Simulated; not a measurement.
**Simulated STM of W(321)**

Wanted: filled- and empty-state images of W(321).

Calculated with an electronic-structure code; plane-wave DFT, PBE-D3(BJ), built-in PAW, in the first sound run; inputs show where later runs differ.

Report form: the programs' logs are mostly left out.

**1. The structure**

The cell holds 11 atoms: 11 W. Cell: a = 2.737 Å, b = 6.887 Å, c = 25.445 Å, α = 90.0°, β = 90.0°, γ = 97.6°. Vacuum lies along c.

**2. Relaxing the slab**

The structure is relaxed first, because levels and dipoles at a surface follow the positions of the outer atoms.

input.yaml reads:

```yaml
crystal:
  lattice:
    - [2.73664028, 0.0, 0.0]
    - [-0.91221343, 6.8263802, 0.0]
    - [0.0, 0.0, 25.4454552444]
  atoms:
    - { symbol: W, position: [0.64285714, 0.92857143, 0.3340478651] }
    - { symbol: W, position: [0.85714286, 0.57142857, 0.3672382921] }
    - { symbol: W, position: [0.07142857, 0.21428571, 0.400428719] }
    - { symbol: W, position: [0.28571429, 0.85714286, 0.433619146] }
    - { symbol: W, position: [0.5, 0.5, 0.466809573] }
    - { symbol: W, position: [0.71428571, 0.14285714, 0.5] }
    - { symbol: W, position: [0.92857143, 0.78571429, 0.533190427] }
    - { symbol: W, position: [0.14285714, 0.42857143, 0.566380854] }
    - { symbol: W, position: [0.35714286, 0.07142857, 0.599571281] }
    - { symbol: W, position: [0.57142857, 0.71428571, 0.6327617079] }
    - { symbol: W, position: [0.78571429, 0.35714286, 0.6659521349] }
kpoints:
  mp_grid: { grid: [10, 4, 1] }
hamiltonian:
  xc: pbe
  dispersion: d3bj
scf:
  occupations: { method: fermi_dirac, width: 0.1 }
  convergence: { dr2_threshold: 1.0e-08 }
efield:
  axis: 3
  dipole_correction: true
  ramp_position: 0.97
  ramp_width: 0.06
relax:
  f_tol: 0.015
  max_steps: 90
  constraints: [{ sites: [0, 1, 2] }]
output:
  write_potential: true
  write_density: true
  volumetric_format: npy
```

On the command line:

```
$ dft run input.yaml --threads 4 --pin off --max-ram 6144MiB --backend cpu --events-out ev --progress --plain --runs-dir out
```

The job ended after 2.5 min (4 threads of AMD EPYC 7B13 (Zen 3), shared host; peak memory 1.5 GiB).

Relaxation path:

```
step  energy less that of the first step (eV)  largest force component (eV/Å)
   1                                   0.0000                          1.6398
   2                                  -0.1878                          1.5114
   3                                  -0.2931                          0.3145
   4                                  -0.2966                          0.3194
   5                                  -0.3158                          0.0368
   6                                  -0.3162                          0.0092
```

The atoms that moved most (Å):

```
atom     dx      dy      dz  length
 W11  0.139   0.073  -0.206   0.259
 W10  0.096   0.032  -0.117   0.154
  W4  0.036   0.009  -0.095   0.101
  W5  0.052   0.023  -0.067   0.088
  W8  0.036   0.008  -0.044   0.057
  W7  0.016   0.015  -0.039   0.045
  W6  0.024   0.004  -0.024   0.034
  W9  0.007  -0.002   0.014   0.016
```

Numbers from this step:

```yaml
energy_at_zero_smearing: -114230.1688 eV
work_function_upper_face: 4.433 eV
work_function_lower_face: 4.380 eV
dipole_along_the_normal: -0.005454 e·Å
step_between_the_vacuum_levels: 0.05283 eV
```

The relaxation took 6 steps and lowered the energy by 0.32 eV; the largest force on the free atoms ends at 0.0092 eV/Å.

The work function of the upper face is 4.43 eV.

**3. Band densities for the images**

This step: plane-wave DFT, PBE-D3(BJ), built-in PAW; Tersoff-Hamann images.

In the Tersoff-Hamann model the current follows the density of the states between the Fermi level and the bias, at the tip's place. That density is a faint tail, so the mesh is dense, empty bands are added and converged tightly, and narrow windows give the spectrum.

input.yaml reads:

```yaml
crystal:
  lattice:
    - [2.73664028, 0.0, 0.0]
    - [-0.91221343, 6.8263802, 0.0]
    - [0.0, 0.0, 25.4454552444]
  atoms:
    - { symbol: W, position: [0.64285714, 0.92857143, 0.3340478651] }
    - { symbol: W, position: [0.85714286, 0.57142857, 0.3672382921] }
    - { symbol: W, position: [0.07142857, 0.21428571, 0.400428719] }
    - { symbol: W, position: [0.2992484128, 0.858416496, 0.4299046892] }
    - { symbol: W, position: [0.5201737337, 0.5034086403, 0.4641765551] }
    - { symbol: W, position: [0.723403434, 0.1434860758, 0.4990682893] }
    - { symbol: W, position: [0.9353323861, 0.7879712434, 0.5316575584] }
    - { symbol: W, position: [0.1562736186, 0.4296883072, 0.5646509149] }
    - { symbol: W, position: [0.3595888957, 0.0711350622, 0.6001338717] }
    - { symbol: W, position: [0.6080156667, 0.7190330616, 0.6281729968] }
    - { symbol: W, position: [0.839929692, 0.3678829037, 0.6578411043] }
kpoints:
  mp_grid: { grid: [22, 10, 1] }
hamiltonian:
  xc: pbe
  dispersion: d3bj
scf:
  occupations: { method: fermi_dirac, width: 0.05 }
  convergence: { dr2_threshold: 1.0e-09 }
  n_extra_bands: 23
efield:
  axis: 3
  dipole_correction: true
  ramp_position: 0.97
  ramp_width: 0.06
output:
  band_densities:
    - { e_range: [-0.05, 0] }
    - { e_range: [-0.4, 0] }
    - { e_range: [-1.2, 0] }
    - { e_range: [0, 0.05] }
    - { e_range: [0, 0.4] }
    - { e_range: [0, 1.2] }
    - { e_range: [-2.0, -1.8] }
    - { e_range: [-1.8, -1.6] }
    - { e_range: [-1.6, -1.4] }
    - { e_range: [-1.4, -1.2] }
    - { e_range: [-1.2, -1.0] }
    - { e_range: [-1.0, -0.8] }
    - { e_range: [-0.8, -0.6] }
    - { e_range: [-0.6, -0.4] }
    - { e_range: [-0.4, -0.2] }
    - { e_range: [-0.2, 0.0] }
    - { e_range: [0.0, 0.2] }
    - { e_range: [0.2, 0.4] }
    - { e_range: [0.4, 0.6] }
    - { e_range: [0.6, 0.8] }
    - { e_range: [0.8, 1.0] }
    - { e_range: [1.0, 1.2] }
    - { e_range: [1.2, 1.4] }
    - { e_range: [1.4, 1.6] }
    - { e_range: [1.6, 1.8] }
    - { e_range: [1.8, 2.0] }
  band_residual_tolerance: 0.0001
  dos: { projected: true, e_range: [-5, 4] }
  write_potential: true
  write_density: true
  volumetric_format: npy
```

Elapsed: 5.1 min, on 4 threads; peak memory 5.1 GiB.

Numbers from this step:

| Quantity | Value |
| --- | --- |
| energy at zero smearing | -114230.1572 eV |
| work function, upper face | 4.430 eV |
| work function, lower face | 4.369 eV |
| dipole along the normal | -0.006309 e·Å |
| decay constant at -0.05 V | 1.147 Å⁻¹ |
| decay constant at -0.4 V | 1.131 Å⁻¹ |
| decay constant at -1.2 V | 1.169 Å⁻¹ |
| decay constant at +0.05 V | 1.149 Å⁻¹ |
| decay constant at +0.4 V | 1.086 Å⁻¹ |
| decay constant at +1.2 V | 1.037 Å⁻¹ |
| step between the vacuum levels | 0.06111 eV |

Tip height over the top atom over a1 and a2. Constant current at the density 1.143e-05 e/Å^3, sample bias +0.05 V.

Values in Å, 12 rows by 16 columns, each cell a mean:
```
2.67 2.66 2.66 2.66 2.66 2.67 2.67 2.68 2.69 2.69 2.69 2.69 2.69 2.69 2.68 2.67
2.82 2.81 2.81 2.81 2.81 2.81 2.81 2.82 2.83 2.84 2.84 2.84 2.84 2.84 2.83 2.83
3.04 3.03 3.03 3.03 3.03 3.03 3.04 3.04 3.05 3.05 3.06 3.06 3.06 3.05 3.05 3.04
3.27 3.27 3.26 3.27 3.27 3.27 3.28 3.28 3.29 3.29 3.29 3.29 3.29 3.28 3.28 3.27
3.50 3.50 3.50 3.51 3.51 3.51 3.52 3.52 3.52 3.52 3.52 3.51 3.51 3.50 3.50 3.50
3.69 3.69 3.70 3.70 3.70 3.70 3.71 3.71 3.70 3.70 3.70 3.69 3.69 3.69 3.69 3.69
3.80 3.81 3.81 3.81 3.81 3.82 3.82 3.81 3.81 3.81 3.80 3.80 3.80 3.80 3.80 3.80
3.82 3.83 3.83 3.83 3.83 3.83 3.83 3.83 3.83 3.82 3.82 3.82 3.82 3.82 3.82 3.82
3.74 3.75 3.75 3.75 3.75 3.75 3.75 3.74 3.74 3.74 3.73 3.73 3.73 3.73 3.74 3.74
3.55 3.55 3.55 3.55 3.55 3.55 3.55 3.54 3.54 3.53 3.53 3.53 3.53 3.53 3.54 3.54
3.22 3.22 3.22 3.22 3.22 3.22 3.21 3.21 3.20 3.20 3.20 3.20 3.20 3.20 3.21 3.21
2.81 2.81 2.81 2.81 2.81 2.81 2.81 2.82 2.82 2.82 2.82 2.82 2.82 2.81 2.81 2.81
```
Columns: a1 from 0 to 0.95; rows upwards: a2 from 0 to 0.958.

Tip height over the top atom over a1 and a2. Constant current at the density 1.169e-04 e/Å^3, sample bias +0.4 V.

Ten even steps from '0' (2.67 Å) to '9' (3.83 Å):
```
00000000000000000000
00000000000000000000
00000000000011111000
11111111111111211111
22222222222333333222
33333333344444444433
44444445555555555544
55555566666666666655
66666667777777766666
77777777777777777777
88888888888888888888
99999999999999999999
99999999999999999999
99999999999999999999
99999999999999999999
99999999999999999999
99999999999999999999
88888888888888888888
88888888888888777788
77777777777666666666
55555555555555555555
44444444444444333444
22222222222222222222
00000000000000000000
```
Columns: a1 from 0 to 0.95; rows upwards: a2 from 0 to 0.958.

Tip height over the top atom over a1 and a2. Constant current at the density 4.006e-04 e/Å^3, sample bias +1.2 V.

Ten even steps from '0' (2.57 Å) to '9' (3.85 Å):
```
00000000000000000000
00000000000000000000
00000000000000000000
11111111111111111111
22222222222222222222
33333333333333333333
44444444444444444444
55555555555555555555
66666666666666666666
77777777777777777777
88888888888888888888
99999999999999999999
99999999999999999999
99999999999999999999
99999999999999999999
99999999999999999999
99999999999999999999
99999999999999999999
88888888888888888888
77777777777777777777
66666666666666666666
55555555555555555555
33333333333333333333
11111111111111111111
```
Columns: a1 from 0 to 0.95; rows upwards: a2 from 0 to 0.958.

Tip height over the top atom over a1 and a2. Constant current at the density 9.839e-06 e/Å^3, sample bias -0.05 V.

Ten even steps from '_' (2.58 Å) to '@' (3.83 Å):
```
________________________________________
________________________________________
________________________________________
........................................
::::::::::::::::::::::::::::::::::::::::
----------------------------------------
========================================
++++++++++++++++++++++++++++++++++++++++
****************************************
########################################
%%%%%%%%%%%%%%%%%%%%%%%%%%%%%%%%%%%%%%%%
%%%%%%%%%%%%%%%%%%%%%%%%%%%%%%%%%%%%%%%%
@@@@@@@@@@@@@@@@@@@@@@@@@@@@@@@@@@@@@@@@
@@@@@@@@@@@@@@@@@@@@@@@@@@@@@@@@@@@@@@@@
@@@@@@@@@@@@@@@@@@@@@@@@@@@@@@@@@@@@@@@@
@@@@@@@@@@@@@@@@@@@@@@@@@@@@@@@@@@@@@@@@
@@@@@@@@@@@@@@@@@@@@@@@@@@@@@@@@@@@@@@@@
@@@@@@@@@@@@@@@@@@@@@@@@@@@@@@@@@@@@@@@@
%%%%%%%%%%%%%%%%%%%%%%%%%%%%%%%%%%%%%%%%
########################################
****************************************
++++++++++++++++++++++++++++++++++++++++
----------------------------------------
..::::::::::::::::::....................
```
Columns: a1 from 0 to 0.95; rows upwards: a2 from 0 to 0.958.

Density over a1 and a2. Constant height 3.5 Å over the top atom, sample bias -1.2 V.

Values in units of 1e-4 e/Å³, 12 rows by 16 columns, each cell a mean:
```
0.5 0.5 0.5 0.5 0.5 0.5 0.5 0.5 0.5 0.5 0.5 0.5 0.5 0.5 0.5 0.5
0.6 0.6 0.6 0.6 0.6 0.6 0.6 0.6 0.6 0.6 0.6 0.6 0.6 0.6 0.6 0.6
0.8 0.8 0.8 0.8 0.8 0.8 0.8 0.8 0.8 0.8 0.8 0.8 0.8 0.8 0.8 0.8
1.2 1.2 1.2 1.2 1.2 1.2 1.3 1.3 1.3 1.2 1.2 1.2 1.2 1.2 1.2 1.2
1.8 1.8 1.8 1.8 1.8 1.8 1.8 1.8 1.8 1.8 1.8 1.8 1.8 1.8 1.8 1.8
2.4 2.4 2.4 2.4 2.5 2.5 2.5 2.5 2.5 2.5 2.5 2.4 2.4 2.4 2.4 2.3
2.8 2.8 2.9 2.9 3.0 3.0 3.0 3.0 3.0 3.0 3.0 2.9 2.9 2.8 2.8 2.8
2.9 2.9 2.9 3.0 3.0 3.1 3.1 3.1 3.1 3.0 3.0 2.9 2.9 2.9 2.8 2.8
2.4 2.4 2.4 2.5 2.5 2.5 2.6 2.5 2.5 2.5 2.4 2.4 2.4 2.4 2.3 2.4
1.6 1.7 1.7 1.7 1.7 1.7 1.7 1.7 1.7 1.7 1.6 1.6 1.6 1.6 1.6 1.6
1.0 1.0 1.0 1.0 1.0 1.0 1.0 1.0 1.0 1.0 1.0 1.0 1.0 1.0 1.0 1.0
0.6 0.6 0.6 0.6 0.7 0.7 0.6 0.6 0.6 0.6 0.6 0.6 0.6 0.6 0.6 0.6
```
Columns: a1 from 0 to 0.95; rows upwards: a2 from 0 to 0.958.

Local density of states 4 A over the top atom against energy, zero at the Fermi level; values in e/(Å³ eV):

```
energy (eV)  mean over the cell  over W (atom 11)
      -1.90              7.9e-6            1.3e-5
      -1.70              9.6e-6            1.5e-5
      -1.50              1.5e-5            2.5e-5
      -1.30              1.8e-5            3.1e-5
      -1.10              2.3e-5            4.1e-5
      -0.90              2.8e-5            5.1e-5
      -0.70              3.1e-5            5.2e-5
      -0.50              4.4e-5            6.9e-5
      -0.30              5.5e-5            9.4e-5
      -0.10              6.7e-5            1.2e-4
      -0.03              6.3e-5            1.2e-4
       0.03              7.3e-5            1.5e-4
       0.10              8.5e-5            1.6e-4
       0.30              1.1e-4            2.2e-4
       0.50              1.2e-4            2.5e-4
       0.70              1.1e-4            2.1e-4
       0.90              1.0e-4            2.1e-4
       1.10              1.8e-4            3.6e-4
       1.30              1.9e-4            3.7e-4
       1.50              1.3e-4            2.5e-4
       1.70              1.9e-4            3.7e-4
       1.90              1.9e-4            3.7e-4
```

States from 0 to 0.4 eV. Planar mean of the window's density against height over the top atom:

```
height over the top atom (Å)  planar mean of the window's density (e/Å³)
                        1.50                                     0.00623
                        1.75                                     0.00406
                        2.00                                     0.00255
                        2.25                                     0.00157
                        2.50                                      9.5e-4
                        2.75                                      5.7e-4
                        3.00                                      3.4e-4
                        3.25                                      2.0e-4
                        3.50                                      1.2e-4
                        3.75                                      6.8e-5
                        4.00                                      4.0e-5
                        4.25                                      2.3e-5
                        4.50                                      1.3e-5
                        4.75                                      7.6e-6
                        5.00                                      4.4e-6
                        5.25                                      2.5e-6
                        5.50                                      1.4e-6
                        5.75                                      8.2e-7
                        6.00                                      4.7e-7
                        6.25                                      2.7e-7
                        6.50                                      1.6e-7
                        6.75                                      9.0e-8
                        7.00                                      5.2e-8
```

Projected DOS per atom over height of the atomic layer and energy from the Fermi level. Layers: W W W W W W W W W W W from below.

Ten even steps from '0' (0.27 states/eV) to '9' (1.91 states/eV), each cell a mean:
```
66556465556
76365456456
76475556556
65354344455
54333333345
43222222334
54311211345
53211100234
63200000235
63200100235
74201210246
86423432568
86643343667
86745554667
56544544555
67755665766
45778997755
12366566332
12112112121
12232222221
23353335332
23474447433
```
Columns: height of the atomic layer (Å) from 8.5 to 16.7 (not evenly spaced); rows upwards: energy from the Fermi level (eV) from -4.97 to 2.59.

Band density in the cb plane at fractional x = 0.299, with atoms of W within 0.2 Å of it.

Ten steps, logarithmic in the rise over the least value, from '0' (0.00 × 1e-3 Å⁻³) to '9' (6.17 × 1e-3 Å⁻³), each cell a mean:
```
13467899876567877655555578888875432100000000
13467898777668888655556666778876532100000000
12456787776678888655566655567876542110000000
12345666666678888655566654467877543210000000
11234556666667777655566544578987543210000000
01234456666666666544455555678987653221000000
01123456777655666545555556777887654321000000
00123457787655567666666567777777665432100000
00113457887655567777666678877777766532100000
00012356787655678776656789877778887543110000
00012345677766677765556788776678987653210000
00011234567777766655556788666679998653210000
00011234456888765555566666656689987653210000
00122344556898755555565556667788887543110000
01234455667888755555565568888877776432100000
11345667777777755555555579989876654321100000
12356788776666555555555579899765543211000000
12457898876556655655555589999765432110000000
```
Columns run along c (16.0 Å, from fractional 0.23 to 0.85 of the cell), rows up along b (6.9 Å). Atoms in or near the plane, at fractional coordinates: W at (0.43, 0.86), W at (0.60, 0.07).

Band density in the cb plane at fractional x = 0.299, with atoms of W within 0.2 Å of it.

Ten steps, logarithmic in the rise over the least value, from '0' (0.00 × 1e-2 Å⁻³) to '9' (4.89 × 1e-2 Å⁻³), each cell a mean:
```
23568999886567877655444468998876432110000000
23567999887668888654455557888876543210000000
23467888776678877655566556677887643210000000
12456777666568887655566555567887654211000000
12345666666567777544566554578888654321000000
11234567776655666544455545678887654321000000
01234567887655566645545555677777665421100000
01224567888755567766555567766677765432100000
00123567888766667876655678766677776542100000
00123467888766678776555778766678877543110000
00112456777776667655556788766678987643210000
00112345667777665555556788666678987643110000
00112334567887755555555667666678887543100000
00122344557998755555555567777777776532100000
01223455567898755555655579988877665421100000
12345566677777755555655679988876543321000000
12356777776666655555555689899765433210000000
13467898876566666555554579999765432110000000
```
Columns run along c (16.0 Å, from fractional 0.23 to 0.85 of the cell), rows up along b (6.9 Å). Atoms in or near the plane, at fractional coordinates: W at (0.43, 0.86), W at (0.60, 0.07).

Band density in the cb plane at fractional x = 0.299, with atoms of W within 0.2 Å of it.

Ten steps, logarithmic in the rise over the least value, from '0' (0.00 Å⁻³) to '9' (0.16 Å⁻³), each cell a mean:
```
12457899876667887655444568999876532110000000
12457899987778888655555567788876543110000000
12356788877678778655566666678887643210000000
12345677766668887655667655568888653210000000
01234567766567776555566555578998654211000000
01234567776656666555555545689888654321000000
01124567887655566655555556677777654321000000
00123567888755567766555567666677765421100000
00123467888766668877656678765677765432100000
00112457888766678776656778655678876532100000
00012356788776677655556787655689987542100000
00012345677777766555556787655689987542100000
00012345567887765555555666656688886542100000
00112344567998755555655567767777776432100000
01123445667898755566655569988777655321000000
01234566666677655567665579988776543211000000
12345677766566665666655689999765543210000000
12356788865556766655555589999876432110000000
```
Columns run along c (16.0 Å, from fractional 0.23 to 0.85 of the cell), rows up along b (6.9 Å). Atoms in or near the plane, at fractional coordinates: W at (0.43, 0.86), W at (0.60, 0.07).

By hand: a state at energy E under a flat barrier decays with κ = 0.512 √(barrier in eV) Å⁻¹. For the window at +0.05 V the mean barrier is 4.43 − (+0.03) = 4.41 eV, so κ = 1.08 Å⁻¹ for states at the zone centre; the fit gives 1.15 Å⁻¹. It is larger, as for states with momentum along the surface, which decay faster.

Over the biases and setpoints the corrugation runs from 0.84 to 1.3 Å.

**4. The same run with other settings**

A run with a changed input: it repeats the earlier run that gave the images with kpoints.mp_grid.grid from [22, 10, 1] to [6, 3, 1]; its output block differs too.

input.yaml, the sections that differ from step 3:

```yaml
kpoints:
  mp_grid: { grid: [6, 3, 1] }
output:
  band_densities: [{ e_range: [-0.4, 0] }, { e_range: [0, 0.4] }]
  write_potential: true
  write_density: true
  volumetric_format: npy
# crystal, hamiltonian, scf, efield: as in step 3
```

Run time: 17 s. Hardware: 4 threads; peak memory 1.4 GiB.

```
                                      quantity   this run  earlier run  difference
                work function, upper face (eV)      4.523        4.430       0.093
                work function, lower face (eV)      4.437        4.369       0.068
                 dipole along the normal (e·Å)  -0.008866    -0.006309     -0.0026
                decay constant at -0.4 V (Å⁻¹)      1.144        1.131       0.013
corrugation at -0.4 V, setpoint from 3.5 Å (Å)     0.9996        1.002     -0.0023
                decay constant at +0.4 V (Å⁻¹)      1.120        1.086       0.034
corrugation at +0.4 V, setpoint from 3.5 Å (Å)      1.191        1.163       0.028
```

What moves beyond 0.01 in its unit (for the dipole 0.5 % and 5e-5 e·Å, for corrugations under 0.1 Å a tenth of their size): dipole along the normal (-0.00256 e·Å), work function, upper face (+0.0926 eV), work function, lower face (+0.0678 eV), decay constant at +0.4 V (+0.0336 Å⁻¹) and corrugation at +0.4 V, setpoint from 3.5 Å (+0.0281 Å), among others.

The change shows in the results, which are not taken further.

(Continued in part 2 of 2.)

[Logs are printed without paths, hosts, clocks, repeated set-up lines and the standing remarks that a program may print on its own settings, such as how far it seeks lower states.]

[Hosts, paths, dates, database ids (printed as entryN), source tags and the programs' standing remarks are cut or masked in the printed files.]
